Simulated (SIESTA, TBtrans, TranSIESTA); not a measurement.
# 1 layer of MgO(001) between V(100) leads: electron transport, first of a series, part 3 of 5

How does the conductance change along a series of junctions, the first being 1 layer of MgO(001) between V(100) leads? The current runs along the third cell vector; the first and last atoms are layers of the leads.

SIESTA 5.4.2, TranSIESTA 5.4.2 and TBtrans 5.4.2; PBE, numerical atomic orbitals (SZP), PseudoDojo norm-conserving files converted to PSML; Green functions with half-infinite leads (the session's first sound run).

So far, conductance (G₀): step 4 (T(E) at 0 V, 19 atoms, case layers 1) 0.430. Also open channels of the lead: step 4 2.56.

## 5. The junction at zero bias, 20 atoms, case layers 2

This step: PBE, numerical atomic orbitals (SZP), PseudoDojo norm-conserving files converted to PSML; open system by non-equilibrium Green functions (TranSIESTA 5.4.2).

System of this step: 2 layers of MgO(001) between V(100) leads. The cell holds 20 atoms: 16 V, 2 O and 2 Mg. Its edges and angles: a = 2.990 Å, b = 2.990 Å, c = 28.845 Å, α = 90.0°, β = 90.0°, γ = 90.0°. Regions: left electrode layer, 6 atoms (6 V); scattering region, 8 atoms (4 V, 2 O and 2 Mg); right electrode layer, 6 atoms (6 V). The structure's axis is c.

Changed here: layers 2.

File DEV.fdf:

```
SystemLabel DEV
NumberOfAtoms 20
NumberOfSpecies 3
%block ChemicalSpeciesLabel
  1 23 V
  2 8 O
  3 12 Mg
%endblock ChemicalSpeciesLabel
LatticeConstant 1.0 Ang
%block LatticeVectors
  2.990000 0.000000 0.000000
  0.000000 2.990000 0.000000
  0.000000 0.000000 28.845000
%endblock LatticeVectors
AtomicCoordinatesFormat Ang
%block AtomicCoordinatesAndAtomicSpecies
  0.000000 0.000000 0.747500 1
  1.495000 1.495000 2.242500 1
  0.000000 0.000000 3.737500 1
  1.495000 1.495000 5.232500 1
  0.000000 0.000000 6.727500 1
  1.495000 1.495000 8.222500 1
  0.000000 0.000000 9.717500 1
  1.495000 1.495000 11.212500 1
  1.495000 1.495000 13.362500 2
  0.000000 0.000000 13.362500 3
  0.000000 0.000000 15.482500 2
  1.495000 1.495000 15.482500 3
  0.000000 0.000000 17.632500 1
  1.495000 1.495000 19.127500 1
  0.000000 0.000000 20.622500 1
  1.495000 1.495000 22.117500 1
  0.000000 0.000000 23.612500 1
  1.495000 1.495000 25.107500 1
  0.000000 0.000000 26.602500 1
  1.495000 1.495000 28.097500 1
%endblock AtomicCoordinatesAndAtomicSpecies
XC.Functional GGA
XC.Authors PBE
PAO.BasisSize SZP
PAO.EnergyShift 0.01 Ry
PAO.SplitNorm 0.15
Mesh.Cutoff 300 Ry
ElectronicTemperature 300 K
Spin non-polarized
MaxSCFIterations 200
SCF.MustConverge true
SCF.DM.Tolerance 0.002
SCF.H.Tolerance 0.03 eV
TS.SCF.DM.Tolerance 0.0001
TS.SCF.H.Tolerance 2.205e-04 Ry
SCF.Mixer.Method Pulay
SCF.Mixer.Weight 0.05
SCF.Mixer.History 10
WriteMullikenPop 1
%block kgrid.MonkhorstPack
  10 0 0 0.0
  0 10 0 0.0
  0 0 2 0.0
%endblock kgrid.MonkhorstPack
%block TS.Elecs
  Left
  Right
%endblock TS.Elecs
%block TS.Elec.Left
  HS ELEC.TSHS
  DM-init bulk
  chemical-potential Left
  semi-inf-direction -A3
  electrode-position 1
  bulk true
  Eta 0.0001 eV
  Out-of-core true
  tbt.Out-of-core false
%endblock TS.Elec.Left
%block TS.Elec.Right
  HS ELEC.TSHS
  DM-init bulk
  chemical-potential Right
  semi-inf-direction +A3
  electrode-position end -1
  bulk true
  Eta 0.0001 eV
  Out-of-core true
  tbt.Out-of-core false
%endblock TS.Elec.Right
%block TS.ChemPots
  Left
  Right
%endblock TS.ChemPots
%block TS.ChemPot.Left
  mu V/2
  contour.eq
    begin
      C-Left
      T-Left
    end
%endblock TS.ChemPot.Left
%block TS.Contour.C-Left
  part circle
  from -100.0 eV + V/2 to -10 kT + V/2
  points 40
  method g-legendre
%endblock TS.Contour.C-Left
%block TS.Contour.T-Left
  part tail
  from prev to inf
  points 10
  method g-fermi
%endblock TS.Contour.T-Left
%block TS.ChemPot.Right
  mu -V/2
  contour.eq
    begin
      C-Right
      T-Right
    end
%endblock TS.ChemPot.Right
%block TS.Contour.C-Right
  part circle
  from -100.0 eV - V/2 to -10 kT - V/2
  points 40
  method g-legendre
%endblock TS.Contour.C-Right
%block TS.Contour.T-Right
  part tail
  from prev to inf
  points 10
  method g-fermi
%endblock TS.Contour.T-Right
TS.Elecs.Neglect.Principal true
TS.Contours.Eq.Pole 2.5 eV
%block TS.Contours.nEq
  neq
%endblock TS.Contours.nEq
%block TS.Contour.nEq.neq
  part line
  from -|V|/2 - 5 kT to |V|/2 + 5 kT
  delta 0.02 eV
  method mid-rule
%endblock TS.Contour.nEq.neq
Diag.ParallelOverK true
SaveElectrostaticPotential true
DM.UseSaveDM true
SolutionMethod transiesta
TS.Voltage 0 eV
TS.SCF.dQ.Converge false
TS.Contours.nEq.Eta 0.005 eV
```

Started as:

```
$ OMP_NUM_THREADS=1 mpirun -n 4 siesta DEV.fdf > s1.scf0.out
```

The program printed:

```text
[...]
initatomlists: Number of atoms, orbitals, and projectors:     20   242   330
siesta: k-grid: Number of k-points = 116
ts: Voltage                                         =    0.0000 Volts
Attempting to read DM, EDM from TSDE file... Failed...
Attempting to read DM from file... Failed...
InitMesh: MESH = 32 x 32 x 320 = 327680
[...]
iscf     Eharris(eV)        E_KS(eV)     FreeEng(eV)     dDmax    Ef(eV) dHmax(eV)
[...]
ts-scf:   13   -46453.327443   -46453.284751   -46453.284751  0.000156 -6.537213  0.031808
[...]
ts-scf:   15   -46453.261141   -46453.263611   -46453.263611  0.000091 -6.537213  0.004655
ts-q:    83.299    77.344     0.678    77.344     0.678 -0.215E-02
ts-scf:   16   -46453.261613   -46453.262648   -46453.262648  0.000017 -6.537213  0.001995
[...]
SCF Convergence by DM+H criterion
max |DM_out - DM_in|         :     0.0000174848
max |H_out - H_in|      (eV) :     0.0019948540
     Q(TS) - Q(dev)          :    -0.0021469674
SCF cycle converged after 16 iterations
Total charge                  [Q]  :    239.99785
Excess charge                [dQ]  : -2.14697E-03
siesta:         Total =  -36250.985418
siesta:         Fermi =      -6.537213
Job completed
```

Wall time 3 min (4 MPI ranks of Arm Neoverse V1, shared host); peak memory 0.95 GiB.

The open region is not held to a fixed charge; it ends 0.0022 electron under neutrality, which is small. The largest force on an atom between the electrode layers and over 3 Å from them is 1.0 eV/Å, so this geometry lies well off its minimum at this level.

## 6. Transmission at zero bias, 20 atoms, case layers 2

This step: PBE, numerical atomic orbitals (SZP), PseudoDojo norm-conserving files converted to PSML; open system by non-equilibrium Green functions (TBtrans 5.4.2).

File TBT.fdf:

```
TS.Voltage 0 eV
%block TBT.k
  18 0 0 0.0
  0 18 0 0.0
  0 0 1 0.0
%endblock TBT.k
%block TBT.Contour.line
  from -1.02 eV to 1.02 eV
  delta 0.04 eV
  method mid-rule
%endblock TBT.Contour.line
TBT.T.Bulk true
TBT.DOS.Gf true
TBT.T.Eig 0
TBT.Elecs.Eta 0.0001 eV
%include DEV.fdf
```

Started as:

```
$ OMP_NUM_THREADS=1 mpirun -n 4 tbtrans TBT.fdf > s1.tbt0.out
```

The program printed:

```text
[set-up: chosen lines alone; mixer, timer, moment and ruler lines and repeats of a warning are left out throughout]
                           *  WELCOME TO TBtrans  *
reinit: Reading from file TBT.fdf
reinit: System Label: DEV
tbt: Number of transport k-points = 164
tbt: Electronic temperature (reference)             =  300.0000 K
tbt: No applied bias
tbt:           >> Electrodes <<
tbt: >> Left
tbt:   Chemical shift                               =    0.000000 eV
tbt:   Electronic temperature                       =  300.000000 K
[...]
tbt:   Chemical shift                               =    0.000000 eV
tbt:   Electronic temperature                       =  300.000000 K
tbt:   Electrode self-energy imaginary Eta          =  0.1000E-03 eV
ts:              >> TBtrans contour <<
 Left principal cell is perfect!
 Right principal cell is perfect!
Region (8): [A]-device
  [ 7 -- 14 ]
  [ 1 -- 6 ]
  [ 15 -- 20 ]
  [ 10 -- 14 ]
Region (2): [TRI] device region
tbt: [memory] sum of electrode and sparse: 6.261 MB
tbt: Estimated file size of DEV.TBT.nc: 7.827 MB
[...]
Currents (ensure entire Fermi function window):
Left -> Right, V [V] / I [A]:  0.00000     V /  0.00000     A
Left -> Right, V [V] / P [W]:  0.00000     V /  0.00000     W
```

It took 1.8 min on 4 MPI ranks; peak memory 0.19 GiB.

One spin. The transmission by energy, zero at the Fermi level:

energy (eV), transmission and a bar:
```
   -1.000      0.013 ##
   -0.920      0.017 ###
   -0.880      0.017 ###
   -0.800      0.020 ####
   -0.720      0.037 #########
   -0.640      0.038 #########
   -0.600      0.030 #######
   -0.520      0.037 #########
   -0.480      0.054 ##############
   -0.440      0.038 #########
   -0.400      0.071 ###################
   -0.360      0.052 #############
   -0.320      0.069 ##################
   -0.280      0.076 ####################
   -0.240      0.059 ###############
   -0.160      0.050 #############
   -0.120      0.048 ############
   -0.040      0.059 ###############
    0.000      0.057 ###############
    0.040      0.051 #############
    0.120      0.109 ##############################
    0.160      0.091 #########################
    0.240      0.089 ########################
    0.320      0.048 ############
    0.360      0.021 ####
    0.440      0.007 
    0.520      0.008 
    0.600      0.016 ###
    0.640      0.015 ##
    0.720      0.010 #
    0.800      0.015 ##
    0.880      0.028 ######
    0.920      0.027 ######
    1.000      0.017 ###
```

The conductance is 0.0569 G0, 0.13 times that of the case layers 1. Per area that is a resistance of 0.0203 Ω µm².

## 7. The junction at zero bias, 23 atoms, case layers 3

This step: PBE, numerical atomic orbitals (SZP), PseudoDojo norm-conserving files converted to PSML; open system by non-equilibrium Green functions (TranSIESTA 5.4.2).

System of this step: 3 layers of MgO(001) between V(100) leads. The cell holds 23 atoms: 17 V, 3 O and 3 Mg. Cell: a = 2.990 Å, b = 2.990 Å, c = 32.460 Å, α = 90.0°, β = 90.0°, γ = 90.0°. Regions: left electrode layer, 6 atoms (6 V); scattering region, 11 atoms (5 V, 3 O and 3 Mg); right electrode layer, 6 atoms (6 V). The structure's axis is c.

Changed here: layers 3.

DEV.fdf: that of step 5 with these lines changed.

```diff
@@ -1,3 +1,3 @@
 SystemLabel DEV
-NumberOfAtoms 20
+NumberOfAtoms 23
 NumberOfSpecies 3
@@ -12,3 +12,3 @@
   0.000000 2.990000 0.000000
-  0.000000 0.000000 28.845000
+  0.000000 0.000000 32.460000
 %endblock LatticeVectors
@@ -28,10 +28,13 @@
   1.495000 1.495000 15.482500 3
-  0.000000 0.000000 17.632500 1
-  1.495000 1.495000 19.127500 1
-  0.000000 0.000000 20.622500 1
-  1.495000 1.495000 22.117500 1
-  0.000000 0.000000 23.612500 1
-  1.495000 1.495000 25.107500 1
-  0.000000 0.000000 26.602500 1
-  1.495000 1.495000 28.097500 1
+  1.495000 1.495000 17.602500 2
+  0.000000 0.000000 17.602500 3
+  1.495000 1.495000 19.752500 1
+  0.000000 0.000000 21.247500 1
+  1.495000 1.495000 22.742500 1
+  0.000000 0.000000 24.237500 1
+  1.495000 1.495000 25.732500 1
+  0.000000 0.000000 27.227500 1
+  1.495000 1.495000 28.722500 1
+  0.000000 0.000000 30.217500 1
+  1.495000 1.495000 31.712500 1
 %endblock AtomicCoordinatesAndAtomicSpecies
```

Started as:

```
$ OMP_NUM_THREADS=1 mpirun -n 4 siesta DEV.fdf > s2.scf0.out
```

The program printed:

```text
[...]
initatomlists: Number of atoms, orbitals, and projectors:     23   272   369
siesta: k-grid: Number of k-points = 116
ts: Voltage                                         =    0.0000 Volts
Attempting to read DM, EDM from TSDE file... Failed...
Attempting to read DM from file... Failed...
InitMesh: MESH = 32 x 32 x 360 = 368640
[...]
iscf     Eharris(eV)        E_KS(eV)     FreeEng(eV)     dDmax    Ef(eV) dHmax(eV)
[...]
ts-scf:   26   -50528.309132   -50528.308610   -50528.308610  0.000020 -6.514157  0.007233
[...]
ts-scf:   28   -50528.304296   -50528.306208   -50528.306208  0.000040 -6.514157  0.003172
ts-q:   112.308    77.344     0.678    77.344     0.669 -0.899E-03
ts-scf:   29   -50528.303869   -50528.305066   -50528.305066  0.000024 -6.514157  0.000875
[...]
SCF Convergence by DM+H criterion
max |DM_out - DM_in|         :     0.0000240197
max |H_out - H_in|      (eV) :     0.0008750372
     Q(TS) - Q(dev)          :    -0.0008985186
SCF cycle converged after 29 iterations
Total charge                  [Q]  :    268.99910
Excess charge                [dQ]  : -8.98519E-04
siesta:         Total =  -40326.027837
siesta:         Fermi =      -6.514157
Job completed
```

The job ended after 4.9 min (4 MPI ranks; peak memory 0.99 GiB).

The open region is not held to a fixed charge; it ends 9.0e-4 electron under neutrality, which is small. The largest force on an atom between the electrode layers and over 3 Å from them is 1.0 eV/Å, so this geometry lies well off its minimum at this level.

## 8. T(E) at 0 V, 23 atoms, case layers 3

This step: PBE, numerical atomic orbitals (SZP), PseudoDojo norm-conserving files converted to PSML; open system by non-equilibrium Green functions (TBtrans 5.4.2).

TBT.fdf is that of step 6.

Started as:

```
$ OMP_NUM_THREADS=1 mpirun -n 4 tbtrans TBT.fdf > s2.tbt0.out
```

The program printed:

```text
[set-up: chosen lines alone; mixer, timer, moment and ruler lines and repeats of a warning are left out throughout]
                           *  WELCOME TO TBtrans  *
reinit: Reading from file TBT.fdf
reinit: System Label: DEV
tbt: Number of transport k-points = 164
tbt: Electronic temperature (reference)             =  300.0000 K
tbt: No applied bias
tbt:           >> Electrodes <<
tbt: >> Left
tbt:   Chemical shift                               =    0.000000 eV
tbt:   Electronic temperature                       =  300.000000 K
[...]
tbt:   Chemical shift                               =    0.000000 eV
tbt:   Electronic temperature                       =  300.000000 K
tbt:   Electrode self-energy imaginary Eta          =  0.1000E-03 eV
ts:              >> TBtrans contour <<
 Left principal cell is perfect!
 Right principal cell is perfect!
Region (11): [A]-device
  [ 7 -- 17 ]
  [ 1 -- 6 ]
  [ 18 -- 23 ]
  [ 14 -- 17 ]
Region (2): [TRI] device region
tbt: [memory] sum of electrode and sparse: 6.794 MB
tbt: Estimated file size of DEV.TBT.nc: 8.784 MB
[...]
Currents (ensure entire Fermi function window):
Left -> Right, V [V] / I [A]:  0.00000     V /  0.00000     A
Left -> Right, V [V] / P [W]:  0.00000     V /  0.00000     W
```

The job ended after 1.8 min (4 MPI ranks; peak memory 0.19 GiB).

One spin. Table of transmission by energy, zero at the Fermi level:

energy (eV), transmission and a bar:
```
   -1.000     0.0010 
   -0.960     0.0011 #
   -0.880     0.0010 
   -0.840     0.0010 #
   -0.800     0.0011 #
   -0.720     0.0010 
   -0.680     0.0011 #
   -0.640     0.0013 #
   -0.560     0.0004 
   -0.520     0.0006 
   -0.440     0.0012 #
   -0.400     0.0047 ####
   -0.360     0.0015 #
   -0.280     0.0034 ###
   -0.240     0.0023 ##
   -0.200     0.0026 ##
   -0.120     0.0025 ##
   -0.080     0.0031 ##
   -0.040     0.0040 ###
    0.000     0.0042 ###
    0.040     0.0021 #
    0.080     0.0018 #
    0.120     0.0346 ##############################
    0.200     0.0103 #########
    0.240     0.0101 ########
    0.280     0.0133 ###########
    0.360     0.0055 ####
    0.400     0.0179 ###############
    0.440     0.0046 ####
    0.480     0.0111 #########
    0.520     0.0068 ######
    0.560     0.0050 ####
    0.640     0.0046 ####
    0.680     0.0061 #####
    0.720     0.0102 #########
    0.800     0.0258 ######################
    0.840     0.0186 ################
    0.880     0.0121 ##########
    0.960     0.0075 ######
    1.000     0.0078 ######
```

The conductance is 0.00362 G0, 0.0084 times that of the case layers 1. That is a thermal mean; T at the Fermi level itself gives 0.00420 G0, and T(E) is not smooth near it. Per area that is a resistance of 0.319 Ω µm².

## 9. The junction at zero bias, 24 atoms, case layers 4

This step: PBE, numerical atomic orbitals (SZP), PseudoDojo norm-conserving files converted to PSML; open system by non-equilibrium Green functions (TranSIESTA 5.4.2).

System of this step: 4 layers of MgO(001) between V(100) leads. The cell holds 24 atoms: 16 V, 4 O and 4 Mg. Cell: a = 2.990 Å, b = 2.990 Å, c = 33.085 Å, α = 90.0°, β = 90.0°, γ = 90.0°. Regions: left electrode layer, 6 atoms (6 V); scattering region, 12 atoms (4 V, 4 O and 4 Mg); right electrode layer, 6 atoms (6 V). The structure's axis is c.

Changed here: layers 4.

DEV.fdf: that of step 7 with these lines changed.

```diff
@@ -1,3 +1,3 @@
 SystemLabel DEV
-NumberOfAtoms 23
+NumberOfAtoms 24
 NumberOfSpecies 3
@@ -12,3 +12,3 @@
   0.000000 2.990000 0.000000
-  0.000000 0.000000 32.460000
+  0.000000 0.000000 33.085000
 %endblock LatticeVectors
@@ -30,11 +30,12 @@
   0.000000 0.000000 17.602500 3
-  1.495000 1.495000 19.752500 1
-  0.000000 0.000000 21.247500 1
-  1.495000 1.495000 22.742500 1
-  0.000000 0.000000 24.237500 1
-  1.495000 1.495000 25.732500 1
-  0.000000 0.000000 27.227500 1
-  1.495000 1.495000 28.722500 1
-  0.000000 0.000000 30.217500 1
-  1.495000 1.495000 31.712500 1
+  0.000000 0.000000 19.722500 2
+  1.495000 1.495000 19.722500 3
+  0.000000 0.000000 21.872500 1
+  1.495000 1.495000 23.367500 1
+  0.000000 0.000000 24.862500 1
+  1.495000 1.495000 26.357500 1
+  0.000000 0.000000 27.852500 1
+  1.495000 1.495000 29.347500 1
+  0.000000 0.000000 30.842500 1
+  1.495000 1.495000 32.337500 1
 %endblock AtomicCoordinatesAndAtomicSpecies
```

Started as:

```
$ OMP_NUM_THREADS=1 mpirun -n 4 siesta DEV.fdf > s3.scf0.out
```

The program printed:

```text
[...]
initatomlists: Number of atoms, orbitals, and projectors:     24   276   372
siesta: k-grid: Number of k-points = 116
ts: Voltage                                         =    0.0000 Volts
Attempting to read DM, EDM from TSDE file... Failed...
Attempting to read DM from file... Failed...
InitMesh: MESH = 32 x 32 x 360 = 368640
[...]
iscf     Eharris(eV)        E_KS(eV)     FreeEng(eV)     dDmax    Ef(eV) dHmax(eV)
[...]
ts-scf:   14   -50588.509354   -50588.515482   -50588.515482  0.000059 -6.539117  0.010097
[...]
ts-scf:   16   -50588.494714   -50588.503836   -50588.503836  0.000065 -6.539117  0.004633
ts-q:   115.298    77.344     0.678    77.344     0.678 -0.261E-02
ts-scf:   17   -50588.501168   -50588.502515   -50588.502515  0.000045 -6.539117  0.000959
[...]
SCF Convergence by DM+H criterion
max |DM_out - DM_in|         :     0.0000452437
max |H_out - H_in|      (eV) :     0.0009588249
     Q(TS) - Q(dev)          :    -0.0026125203
SCF cycle converged after 17 iterations
Total charge                  [Q]  :    271.99739
Excess charge                [dQ]  : -2.61252E-03
siesta:         Total =  -40386.225285
siesta:         Fermi =      -6.539117
Job completed
```

Run time: 3.6 min. Hardware: 4 MPI ranks; peak memory 0.98 GiB.

The open region is not held to a fixed charge; it ends 0.0026 electron under neutrality, which is small.

## 10. Transmission at zero bias, 24 atoms, case layers 4

This step: PBE, numerical atomic orbitals (SZP), PseudoDojo norm-conserving files converted to PSML; open system by non-equilibrium Green functions (TBtrans 5.4.2).

TBT.fdf is that of step 8.

Started as:

```
$ OMP_NUM_THREADS=1 mpirun -n 4 tbtrans TBT.fdf > s3.tbt0.out
```

The program printed:

```text
[set-up: chosen lines alone; mixer, timer, moment and ruler lines and repeats of a warning are left out throughout]
                           *  WELCOME TO TBtrans  *
reinit: Reading from file TBT.fdf
reinit: System Label: DEV
tbt: Number of transport k-points = 164
tbt: Electronic temperature (reference)             =  300.0000 K
tbt: No applied bias
tbt:           >> Electrodes <<
tbt: >> Left
tbt:   Chemical shift                               =    0.000000 eV
tbt:   Electronic temperature                       =  300.000000 K
[...]
tbt:   Chemical shift                               =    0.000000 eV
tbt:   Electronic temperature                       =  300.000000 K
tbt:   Electrode self-energy imaginary Eta          =  0.1000E-03 eV
ts:              >> TBtrans contour <<
 Left principal cell is perfect!
 Right principal cell is perfect!
Region (12): [A]-device
  [ 7 -- 18 ]
  [ 1 -- 6 ]
  [ 19 -- 24 ]
  [ 14 -- 18 ]
Region (3): [TRI] device region
tbt: [memory] sum of electrode and sparse: 6.831 MB
tbt: Estimated file size of DEV.TBT.nc: 8.912 MB
[...]
Currents (ensure entire Fermi function window):
Left -> Right, V [V] / I [A]:  0.00000     V /  0.00000     A
Left -> Right, V [V] / P [W]:  0.00000     V /  0.00000     W
```

It took 1.8 min on 4 MPI ranks; peak memory 0.2 GiB.

One spin. Table of transmission by energy, zero at the Fermi level:

```
energy (eV)  transmission
     -1.000        7.0e-5
     -0.960        9.3e-4
     -0.880        7.7e-5
     -0.840        8.4e-5
     -0.800        9.9e-5
     -0.720        1.3e-4
     -0.680        1.4e-4
     -0.640        2.1e-4
     -0.560        9.9e-5
     -0.520        9.5e-5
     -0.440        9.5e-5
     -0.400        3.1e-4
     -0.360        8.5e-5
     -0.280        2.1e-4
     -0.240        9.7e-5
     -0.200        1.0e-4
     -0.120        1.1e-4
     -0.080        1.8e-4
     -0.040        3.4e-4
      0.000        4.7e-4
      0.040        3.0e-4
      0.080        5.5e-4
      0.120        0.0324
      0.200       0.00471
      0.240       0.00305
      0.280       0.00798
      0.360       0.00603
      0.400        0.0152
      0.440        6.3e-4
      0.520       0.00153
      0.560       0.00206
      0.640       0.00362
      0.680       0.00787
      0.720        0.0204
      0.760        0.0215
      0.800        0.0109
      0.840       0.00651
      0.880       0.00525
      0.960       0.00513
      1.000       0.00699
```

The conductance is 6.4e-4 G0, 0.0015 times that of the case layers 1. That is a thermal mean; T at the Fermi level itself gives 4.7e-4 G0, and T(E) is not smooth near it. One point of the energy grid, at +0.12 eV, carries about 57 % of the thermally weighted sum, so the grid doesn't resolve T(E) there and the value is uncertain. Per area that is a resistance of 1.81 Ω µm².

(Continued in part 4 of 5.)

[Logs are printed without paths, hosts, clocks, repeated set-up lines and the standing remarks that a program may print on its own settings, such as how far it seeks lower states.]

[Hosts, paths, dates, database ids (printed as entryN), source tags and the programs' standing remarks are cut or masked in the printed files.]

[The hand estimate by Mott's formula is printed only where it lies within 25 % of the full integral.]
